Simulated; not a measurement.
# Cl-terminated Sn(111) slab, 1 bilayer: phonon inputs changed, part 2 of 2

Which inputs matter for the phonons of Cl-terminated Sn(111) slab, 1 bilayer, and which break the run?

DFT PBEsol, scalar-relativistic, plane waves, PAW; PAW set soft_1.

So far, highest frequency on the path or at a solved wavevector (cm⁻¹): step 3 (the dispersion) 370.

## Step 5: Test: shifted k mesh

The change under test: shifted k mesh. A shifted mesh samples other points and can lower the symmetry. Against the base run the input also has a 2×2×1 q mesh.

This step: DFT PBEsol, scalar-relativistic, plane waves, PAW; PAW set soft_1.

input.yaml

```yaml
crystal:
  lattice:
    - [4.8312832055, 0.0, 0.0]
    - [-2.4156416027, 4.1840139888, 0.0]
    - [0.0, 0.0, 35.153521618]
  atoms:
    - { symbol: Cl, position: [0.0, 0.0, 0.189172398] }
    - { symbol: Cl, position: [0.3333333333, 0.6666666667, 0.3421186119] }
    - { symbol: Sn, position: [0.0, 0.0, 0.2560806186] }
    - { symbol: Sn, position: [0.3333333333, 0.6666666667, 0.2752103912] }
  periodic: [true, true, false]
kpoints:
  mp_grid: { grid: [12, 12, 1], shift: [0.5, 0.5, 0.5] }
hamiltonian:
  xc: pbesol
  pseudopotentials: { kind: paw, paw: { folder: soft_1 }, xc_functional: pbe }
scf:
  occupations: { method: methfessel_paxton, width: 0.2 }
output:
  eigenvalues: true
phonons:
  method: dfpt
  qmesh: [2, 2, 1]
  temperatures: { t_max: 1000, t_step: 50 }
  qpath:
    path:
      - [0.0, 0.0, 0.0]
      - [0.5, 0.0, 0.0]
      - [0.33333333, 0.33333333, 0.0]
      - [0.0, 0.0, 0.0]
    npoints: 10
  dielectric: false
```

On the command line:

```bash
dft run input.yaml --threads 4 --pin off --max-ram 16384MiB --backend cpu --events-out ev --progress --plain --runs-dir out
```

Numbers of over 12 decimals in the logs are rounded to 6 here.

What it wrote:

```text
[...]
Crystal: 4 atoms, lattice volume = 710.599 Å³
Basis set: ecut = 420 eV, 13713 PW (Γ), exchange–correlation on 72×72×480 points (8 copies of the dense FFT grid, shifted against one another)
Bands: 26, of which v1, the nominal top of the filled ones, is band 21 counted from 1 (20 counted from 0)
Symmetry: 4 space group operations
k-points: 42 of 144 (irreducible under 2 space group operations, time reversal used)
[...]
SCF iter   1: F=—  HF=-14023.984062 eV  |F-HF|=—  |Δ(HF+E_count)|=         —  Δρ=1.19e-2  dr2=2.06e0  ethr=3.10e-3  ⟨swp⟩=11.9  Hψ=7843  notcnv=0
[...]
SCF iter  11: F=-14023.416056 eV  HF=-14023.416056 eV  |F-HF|=2.73e-11  |Δ(HF+E_count)|=  1.47e-10  S|Δr|=    0.00e0  Δρ=2.01e-8  dr2=4.29e-12  ethr=1.00e-12  ⟨swp⟩=26.1  Hψ=9078  notcnv=0
SCF 1 converged in 11 iterations: F = -14023.416056 eV  dr2 = 4.29e-12
[...]
SCF converged after 11 iterations
[...]
Free energy (F): -14023.416056 eV
[...]
Internal energy: -14023.417702 eV  (E = F + TS)
E sigma→0 (E₀):  -14023.416468 eV
Entropy (-TS):   0.001646 eV (0.411 meV/atom)
Fermi energy:    -6.273078 eV
[...]
--- Band table (eV; the first three rows and the last of 42) ---
  k-point 0: bands = [... 17 lower, -8.5317, -8.5260, -7.2492, -6.4199, -5.8298, -4.4005, -3.1367, -2.9476, ... 1 higher]
  k-point 1: bands = [... 17 lower, -8.5576, -8.5340, -7.7535, -6.6056, -5.1927, -4.2825, -3.1006, -2.4632, ... 1 higher]
  k-point 2: bands = [... 17 lower, -8.5950, -8.5465, -8.0832, -6.8246, -4.8924, -4.0882, -2.6429, -1.7516, ... 1 higher]
  k-point 41: bands = [... 17 lower, -8.6569, -8.5747, -8.4601, -7.1262, -5.1300, -3.3665, -2.4397, -0.2242, ... 1 higher]
[...]
ASR residual: 4.920e-5 → 0.000e0 eV/Å²; symmetrization residual: 2.032e-5 eV/Å²
[...]
The mean over the crystal's operations that its state keeps, some of which do not keep the k mesh, moved the zone centre's force constants by up to 4.436e-2 eV/Å²
  ASR residual per site (eV/Å²): 4.92e-5 4.48e-5 1.65e-5 1.36e-5
[...]
--- Phonons (arbitrary-q DFPT): 3 irreducible q on the 2×2×1 mesh ---
[...]
interpolated dispersion: 31 rows × 12 modes
[...]
zero-point energy: 0.089866 eV/cell   skipped modes (ω ≤ 0): 62, of them read as no rigid motion or as one in doubt: 59 (8.438e-1 modes/cell left out, lowest -17.18 cm⁻¹)   left out of the sums: 7.13e-2 of the cell's modes: C_V's classical limit lies that fraction below 3 k_B per atom; for a crystal, a wire or a layer, F and S can be off by more, and a phonons.interpolated_qmesh denser along its periods is the remedy for the sampling
```

Wall time 10 min (4 threads of Intel Xeon 6975P-C (Granite Rapids), shared host); peak memory 4 GiB.

This step gave:

| Item | Value |
| --- | --- |
| gap on the k-mesh | 0.2662 eV |
| sum-rule residual before enforcement | 4.92e-5 eV/Å² |
| lowest frequency on the path | -17.21 cm⁻¹ |
| lowest optical zone-centre mode | 30.51 cm⁻¹ |
| lowest mode on the q mesh (acoustic modes at Γ apart) | 10.8 cm⁻¹ |

Frequencies (cm⁻¹) solved at each irreducible wavevector; negative means imaginary. Frequencies by wavevector, by row:

```csv
q in reciprocal lattice units,star,mode 1,mode 2,mode 3,mode 4,mode 10,mode 11,mode 12
0 0 0,1,0,0,0,30.5,184.7,357.4,370.1
0 -0.5 0,2,10.8,20,21.9,33.6,183.6,344.1,346.4
-0.5 -0.5 0,1,10.8,20,21.9,33.6,183.6,344.1,346.4
```

Patterns of degenerate modes are one choice out of their space. The modes at Γ (shares of kinetic energy by element, %):

```
mode  frequency (cm⁻¹)  symmetry  Cl %  Sn %
   1               0.0  acoustic    23    77
   2               0.0  acoustic    23    77
   3               0.0  acoustic    23    77
   4              30.5        Eu    77    23
   5              30.5        Eu    77    23
   6              54.6        Eg    99     1
   7              54.6        Eg    99     1
   8             100.8       A1g    22    78
   9             184.7        Eg     1    99
  10             184.7        Eg     1    99
  11             357.4       A1g    78    22
  12             370.1       A2u    77    23
```

With shifted k mesh the modes at Γ move by up to 4.0 cm⁻¹.

## Step 6: Summary of results

```
highest optical mode at the zone centre (no LO-TO term), base           : 370 cm⁻¹
lowest optical zone-centre mode, base                                   : 30.6 cm⁻¹
highest optical mode at the zone centre (no LO-TO term), shifted k mesh : 370 cm⁻¹
lowest optical zone-centre mode, shifted k mesh                         : 30.5 cm⁻¹
```

With a path without a q mesh the run was refused at the start: a path without a q mesh. With shifted k mesh the modes at Γ move by up to 4.0 cm⁻¹. With no gap, or one that is small against the smearing, the frequencies hang on the k mesh and the smearing, most of all near Kohn anomalies. In a sheet or slab the interpolated bending branch near Γ is rough, since the rotational sum rule isn't imposed. A semilocal functional can close a gap that the real compound would have, so the metallic treatment may be an artefact of the level. Spin-orbit coupling is left out, which can matter for the heavy elements here. The PAW files were made for PBE and serve the other functionals too. A phonon run warned that its eigensolver left some bands unconverged in a pass. The starting cell was built on a prototype and not taken from a measurement. These are harmonic frequencies at zero temperature: anharmonic shifts, linewidths and thermal expansion are left out.

[Logs are printed without paths, hosts, clocks, repeated set-up lines and the standing remarks that a program may print on its own settings, such as how far it seeks lower states.]

[Hosts, paths, dates, database ids (printed as entryN), source tags and the programs' standing remarks are cut or masked in the printed files.]
